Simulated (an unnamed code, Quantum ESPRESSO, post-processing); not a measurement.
# Gate doping of 1T-SiS2, 1 layer, part 4 of 8

Wanted: induced charge and band edges of 1T-SiS2, 1 layer beside a charged plate.

Quantum ESPRESSO 7.5; plane-wave DFT, PBEsol, GBRV ultrasoft pseudopotentials; geometry by the unnamed code with PAW datasets.

So far. Step 3 (SCF with pw.x: neutral sheet, no gate): The run needed 15 iterations to bring the estimated error under 1e-07 Ry. Step 6 (Band structure: neutral sheet, no gate): Along this path the valence top lies between Γ and M and the conduction bottom at M.

## Step 7: SCF with pw.x: charge 0.0189 e against a gate

gate = .true. adds a charged plate at zgate that balances tot_charge; a barrier (block_1 to block_2, block_height) keeps the electrons off it, and dipfield leaves the far side free of field. Negative tot_charge adds electrons. The total energies that the log prints beside a gate are not used here.

The input, g1.in:

```
&control
  prefix = 'g1'
  outdir = './out'
  pseudo_dir = './pseudo'
  calculation = 'scf'
  tprnfor = .true.
  tefield = .true.
  dipfield = .true.
  gate = .true.
/
&system
  ibrav = 0
  nat = 3
  ntyp = 2
  ecutwfc = 40
  ecutrho = 200
  occupations = 'smearing'
  smearing = 'fd'
  degauss = 0.004
  edir = 3
  emaxpos = 0.231812
  eopreg = 0.01
  eamp = 0.0
  zgate = 0.243812
  block = .true.
  block_1 = 0.159739
  block_2 = 0.327885
  block_height = 2.0
  tot_charge = 0.0189
  nbnd = 14
/
&electrons
  conv_thr = 1e-07
  mixing_beta = 0.4
  electron_maxstep = 120
  mixing_mode = 'local-TF'
  startingpot = 'file'
/
ATOMIC_SPECIES
  S   32.0600  s_pbesol_v1.4.uspp.F.UPF
  Si  28.0850  si_pbesol_v1.uspp.F.UPF
CELL_PARAMETERS angstrom
  3.30065153372864 0.00000000000000 0.00000000000000
  -1.65032576686432 2.85844807724907 -0.00000000000000
  0.00000000000000 -0.00000000000000 23.78885438200000
ATOMIC_POSITIONS crystal
  S   0.666666666667 0.333333333333 0.444353606636
  Si  0.000000000000 -0.000000000000 0.499999936288
  S   0.333333333333 0.666666666667 0.555646457076
K_POINTS automatic
  12 12 1 0 0 0
```

Command:

```
$ cp -r out/g0.save out/g1.save
$ OMP_NUM_THREADS=1 mpirun -n 4 pw.x -nk 4 -in g1.in > g1.out
```

The log of the run:

```text
[banner, memory and clock lines left out]
Program PWSCF v.7.5 starts
[citation notice left out]

[...]
Message from routine setup:
[...]
bravais-lattice index     =            0
     lattice parameter (alat)  =       6.2373  a.u.
     unit-cell volume          =    1514.6075 (a.u.)^3
     number of atoms/cell      =            3
     number of atomic types    =            2
     number of electrons       =        15.98
     number of Kohn-Sham states=           14
     kinetic-energy cutoff     =      40.0000  Ry
     charge density cutoff     =     200.0000  Ry
     scf convergence threshold =      1.0E-07
     mixing beta               =       0.4000
     number of iterations used =            8  local-TF  mixing
     Exchange-correlation= SLA  PW   PSX  PSC
                           (   1   4  10   8   0   0   0)

[...]
PseudoPot. # 1 for S  read from file:
     ./pseudo/s_pbesol_v1.4.uspp.F.UPF
     Pseudo is Ultrasoft + core correction, Zval =  6.0
     Generated by new atomic code, or converted to UPF format
     Using radial grid of  907 points,  6 beta functions with:
                l(1) =   0
                l(2) =   0
                l(3) =   1
                l(4) =   1
                l(5) =   2
                l(6) =   2
     Q(r) pseudized with  8 coefficients,  rinner =    1.300   1.300   1.300
                                                       1.300   1.300

     PseudoPot. # 2 for Si read from file:
     ./pseudo/si_pbesol_v1.uspp.F.UPF
     Pseudo is Ultrasoft + core correction, Zval =  4.0
     Generated by new atomic code, or converted to UPF format
     Using radial grid of  899 points,  6 beta functions with:
                l(1) =   0
                l(2) =   0
                l(3) =   1
                l(4) =   1
                l(5) =   2
                l(6) =   2
     Q(r) pseudized with  8 coefficients,  rinner =    0.900   0.900   0.900
                                                       0.900   0.900

     atomic species   valence    mass     pseudopotential
     S                 6.00    32.06000     S ( 1.00)
     Si                4.00    28.08500     Si( 1.00)

      6 Sym. Ops. (no inversion) found

                                    s                        frac. trans.

      isym =  1     identity

 cryst.   s( 1) = (     1          0          0      )
                  (     0          1          0      )
                  (     0          0          1      )

 cart.    s( 1) = (  1.0000000  0.0000000  0.0000000 )
                  (  0.0000000  1.0000000  0.0000000 )
                  (  0.0000000  0.0000000  1.0000000 )

      isym =  2     120 deg rotation - cryst. axis [0,0,1]

 cryst.   s( 2) = (     0          1          0      )
                  (    -1         -1          0      )
                  (     0          0          1      )

 cart.    s( 2) = ( -0.5000000 -0.8660254  0.0000000 )
                  (  0.8660254 -0.5000000  0.0000000 )
                  (  0.0000000  0.0000000  1.0000000 )

      isym =  3     120 deg rotation - cryst. axis [0,0,-1]

 cryst.   s( 3) = (    -1         -1          0      )
                  (     1          0          0      )
                  (     0          0          1      )

 cart.    s( 3) = ( -0.5000000  0.8660254  0.0000000 )
                  ( -0.8660254 -0.5000000  0.0000000 )
                  (  0.0000000  0.0000000  1.0000000 )

      isym =  4     inv. 180 deg rotation - cart. axis [1,0,0]

 cryst.   s( 4) = (    -1          0          0      )
                  (     1          1          0      )
                  (     0          0          1      )

 cart.    s( 4) = ( -1.0000000  0.0000000  0.0000000 )
                  (  0.0000000  1.0000000  0.0000000 )
                  (  0.0000000  0.0000000  1.0000000 )

      isym =  5     inv. 180 deg rotation - cryst. axis [0,1,0]

 cryst.   s( 5) = (     1          1          0      )
                  (     0         -1          0      )
                  (     0          0          1      )

 cart.    s( 5) = (  0.5000000  0.8660254  0.0000000 )
                  (  0.8660254 -0.5000000  0.0000000 )
                  (  0.0000000  0.0000000  1.0000000 )

      isym =  6     inv. 180 deg rotation - cryst. axis [1,1,0]

 cryst.   s( 6) = (     0         -1          0      )
                  (    -1          0          0      )
                  (     0          0          1      )

 cart.    s( 6) = (  0.5000000 -0.8660254  0.0000000 )
                  ( -0.8660254 -0.5000000  0.0000000 )
                  (  0.0000000  0.0000000  1.0000000 )

[...]
number of k points=    19  Fermi-Dirac smearing, width (Ry)=  0.0040
[...]
Dense  grid:    72113 G-vectors     FFT dimensions: (  30,  30, 216)

     Smooth grid:    51925 G-vectors     FFT dimensions: (  25,  25, 192)

     Adding charged plate to compensate the charge of the system - add_gatefield
     see PRB 89, 245406 (2014), works only for 2D systems perpendicular to z
                                i.e. 3rd lattice vector is (0,0,c)

        prefactor of the potential in [Ha a.u.]:     0.003525
               position of the gate within cell:     0.24381
         ion-gate + gate-gate contribution to the total energy:     0.955403
                         gate-gate contribution:     0.000499

[...]
[...]
------------------
[...]
negative rho (up, down):  3.151E-04 0.000E+00

[...]
Dipole                0.1015 Ry au,          0.2581 Debye
[...]
total energy              =     -56.86557911 Ry
     estimated scf accuracy    <       0.00004214 Ry

     iteration #  6     ecut=    40.00 Ry     beta= 0.40
[...]
[...]
------------------
[...]
negative rho (up, down):  2.541E-04 0.000E+00

[...]
Dipole                0.0987 Ry au,          0.2508 Debye
[...]
total energy              =     -56.86558351 Ry
     estimated scf accuracy    <       0.00002851 Ry

[...]
iteration #  9     ecut=    40.00 Ry     beta= 0.40
[...]
[...]
------------------
[...]
negative rho (up, down):  4.464E-04 0.000E+00

[...]
Dipole                0.1259 Ry au,          0.3201 Debye
[...]
total energy              =     -56.86558856 Ry
     estimated scf accuracy    <       0.00000575 Ry

     iteration # 10     ecut=    40.00 Ry     beta= 0.40
[...]
[...]
------------------
[...]
negative rho (up, down):  4.851E-04 0.000E+00

[...]
Dipole                0.1271 Ry au,          0.3231 Debye
[...]
total energy              =     -56.86559020 Ry
     estimated scf accuracy    <       0.00000187 Ry

     iteration # 11     ecut=    40.00 Ry     beta= 0.40
[...]
[...]
------------------
[...]
negative rho (up, down):  5.474E-04 0.000E+00

[...]
Dipole                0.1276 Ry au,          0.3244 Debye
[...]
total energy              =     -56.86559043 Ry
     estimated scf accuracy    <       0.00000026 Ry

     iteration # 12     ecut=    40.00 Ry     beta= 0.40
[...]
[...]
------------------
[...]
negative rho (up, down):  5.620E-04 0.000E+00

[...]
Dipole                0.1280 Ry au,          0.3254 Debye
[...]
End of self-consistent calculation

          k = 0.0000 0.0000 0.0000 (  6499 PWs)   bands (ev):

   -18.7568 -16.1485  -8.9485  -4.6353  -3.9970  -3.9970  -3.9279  -3.9279
     0.2650   0.8763   1.5985   1.5985   2.4167   2.9103

     occupation numbers
     1.0000   1.0000   1.0000   1.0000   0.9999   0.9999   0.9998   0.9998
     0.0000   0.0000   0.0000   0.0000   0.0000   0.0000

          k = 0.0000 0.0962 0.0000 (  6493 PWs)   bands (ev):

   -18.6538 -16.0762  -8.9010  -5.0693  -4.5657  -4.5354  -4.1409  -3.6100
     0.5470   1.2946   1.7748   1.8015   2.5894   3.0477

     occupation numbers
     1.0000   1.0000   1.0000   1.0000   1.0000   1.0000   1.0000   0.9332
     0.0000   0.0000   0.0000   0.0000   0.0000   0.0000

[...]
the Fermi energy is    -3.4665 ev

!    total energy              =     -56.86559053 Ry
     estimated scf accuracy    <       0.00000002 Ry
     smearing contrib. (-TS)   =      -0.00024353 Ry
     internal energy E=F+TS    =     -56.86534700 Ry

     The total energy is F=E-TS. E is the sum of the following terms:
     one-electron contribution =    -466.08959462 Ry
     hartree contribution      =     235.45359039 Ry
     xc contribution           =     -21.08949005 Ry
     ewald contribution        =     193.90460784 Ry
     electric field correction =       0.00013596 Ry
     gate field correction     =       0.95540349 Ry

     convergence has been achieved in  12 iterations

     negative rho (up, down):  5.620E-04 0.000E+00

     Forces acting on atoms (cartesian axes, Ry/au):

     atom    1 type  1   force =     0.00000000    0.00000000    0.00698099
     atom    2 type  2   force =     0.00000000    0.00000000   -0.00214913
     atom    3 type  1   force =     0.00000000   -0.00000000   -0.00483186
     The non-local contrib.  to forces
     atom    1 type  1   force =     0.00000000   -0.00000000    0.22337352
     atom    2 type  2   force =     0.00000000    0.00000000    0.00292484
     atom    3 type  1   force =     0.00000000    0.00000000   -0.21223149
     The ionic contribution  to forces
     atom    1 type  1   force =    -0.00000000    0.00000000  -17.06673419
     atom    2 type  2   force =    -0.00000000    0.00000000   -0.00000715
     atom    3 type  1   force =     0.00000000   -0.00000000   17.06674134
     The local contribution  to forces
     atom    1 type  1   force =    -0.00000000    0.00000000   16.89696721
     atom    2 type  2   force =    -0.00000000   -0.00000000    0.01774361
     atom    3 type  1   force =     0.00000000   -0.00000000  -16.83811989
     The core correction contribution to forces
     atom    1 type  1   force =     0.00000000   -0.00000000   -0.00834791
     atom    2 type  2   force =     0.00000000   -0.00000000   -0.00023622
     atom    3 type  1   force =    -0.00000000    0.00000000    0.00776532
     The Hubbard contrib.    to forces
     atom    1 type  1   force =     0.00000000    0.00000000    0.00000000
     atom    2 type  2   force =     0.00000000    0.00000000    0.00000000
     atom    3 type  1   force =     0.00000000    0.00000000    0.00000000
     The SCF correction term to forces
     atom    1 type  1   force =     0.00000000    0.00000000    0.00017613
     atom    2 type  2   force =     0.00000001   -0.00000001    0.00004920
     atom    3 type  1   force =     0.00000000   -0.00000000    0.00005223

     Gate contribution to forces:
     atom    1 type  1   force =     0.00000000   -0.00000000   -0.02533155
     atom    2 type  2   force =     0.00000000   -0.00000000   -0.01374957
     atom    3 type  1   force =     0.00000000   -0.00000000   -0.01591715

     Total force =     0.008758     Total SCF correction =     0.000190

[...]
```

Numbers from this step:

* Fermi energy: -3.466 eV

The run needed 12 iterations to bring the estimated error under 1e-07 Ry.

## Step 8: Density by pp.x

The input, g1.rho.in:

```
&inputpp
  prefix = 'g1'
  outdir = './out'
  filplot = 'g1.rho.dat'
  plot_num = 0
/
```

Command:

```
$ OMP_NUM_THREADS=1 mpirun -n 4 pp.x -in g1.rho.in > g1.rho.out
```

Read from the output:

| Item | Value |
| --- | --- |
| electrons by integration | 15.98 e |

The density integrates to 15.981 electrons, as the 15.98 of the input ask.

## Step 9: Electrostatic potential

The potential should show the barrier, the kink at the plate, the step of the dipole correction and a flat far side.

The input, g1.pot.in:

```
&inputpp
  prefix = 'g1'
  outdir = './out'
  filplot = 'g1.pot.dat'
  plot_num = 11
/
```

Command:

```
$ OMP_NUM_THREADS=1 mpirun -n 4 pp.x -in g1.pot.in > g1.pot.out
```

The log of the run:

```text
[banner, memory and clock lines left out]
Program POST-PROC v.7.5 starts
[citation notice left out]

[...]
./out/g1.save/

[...]
negative rho (up, down):  5.620E-04 0.000E+00

     Adding external electric field

     Computed dipole along edir(3) :
        Dipole                0.1280 Ry au,          0.3254 Debye
        Dipole field          0.0011 Ry au,

        Potential amp.       -0.0945 Ry
        Total length         44.5049 bohr

     Calling punch_plot, plot_num =  11

     Adding external electric field

     Computed dipole along edir(3) :
        Dipole                0.1280 Ry au,          0.3254 Debye
        Dipole field          0.0011 Ry au,

        Potential amp.       -0.0945 Ry
        Total length         44.5049 bohr

     Writing data to file  g1.pot.dat
     Message from routine chdens:
     namelist plot not found or invalid, exiting
```

Electrostatic potential energy of an electron, with the sawtooth; zero at the Fermi level. Potential energy, planar mean against z:

z (Å), potential energy, planar mean (eV) and a bar from the least value:
```
        0        6.4 ###########
        1        6.4 ###########
        2        6.4 ###########
        3        6.4 ###########
        4       27.9 #########################
        5       33.6 #############################
        6       34.8 ##############################
        7       34.5 ##############################
        8        6.9 ############
        9        6.3 ###########
       10       -1.5 ######
       11       -8.2 ##
       12      -10.6 
       13      -11.1 
       14        2.2 #########
       15        6.2 ###########
       16        6.4 ###########
       17        6.4 ###########
       18        6.4 ###########
       19        6.4 ###########
       20        6.4 ###########
       21        6.4 ###########
       22        6.4 ###########
       23        6.4 ###########
```

## Step 10: Induced charge

The planar mean oscillates, so the rows of the table below give means over windows of 1 Å about each position, cut where the curve ends. Its maxima inside the range that stand out by 2 % of the span (Å: e/Å³): 10.2: -3.8e-4, 11.6: 4.6e-4, 14.0: 1.1e-4. Its minima: 9.5: -0.00109, 10.7: -7.1e-4, 13.1: -2.7e-4.

The planar mean by z; means over each step:

z (Å), planar mean (e/Å³) and a bar from the least value:
```
        4    0.00000 ##########################
        5    0.00000 ##########################
        6    0.00000 ##########################
        7   -0.00005 #########################
        8   -0.00026 ##################
        9   -0.00079 
       10   -0.00066 ####
       11   -0.00023 ###################
       12    0.00011 ##############################
       13   -0.00021 ###################
       14    0.00007 #############################
       15    0.00002 ###########################
       16    0.00000 ##########################
       17    0.00000 ##########################
       18    0.00000 ##########################
```

Running integral, electrons below z against z:

z (Å), running integral, electrons below z (e/Å²) and a bar from the least value:
```
        5    0.00000 ##############################
        6    0.00000 ##############################
        7   -0.00001 ##############################
        8   -0.00016 ############################
        9   -0.00066 #####################
       10   -0.00156 #######
       11   -0.00208 
       12   -0.00182 ####
       13   -0.00200 #
       14   -0.00207 
       15   -0.00201 #
       16   -0.00200 #
       17   -0.00200 #
       18   -0.00200 #
       19   -0.00200 #
       20   -0.00200 #
       21   -0.00200 #
       22   -0.00200 #
       23   -0.00200 #
```

[end of part 4 of 8]

[Logs are printed without paths, hosts, clocks, repeated set-up lines and the standing remarks that a program may print on its own settings, such as how far it seeks lower states.]

[Hosts, paths, dates, database ids (printed as entryN), source tags and the programs' standing remarks are cut or masked in the printed files.]

[Maps of the electrostatic potential energy from the unnamed code leave out the sawtooth potential of an applied field or a dipole correction, so their vacuum need not be flat; planar profiles and work functions include it.]
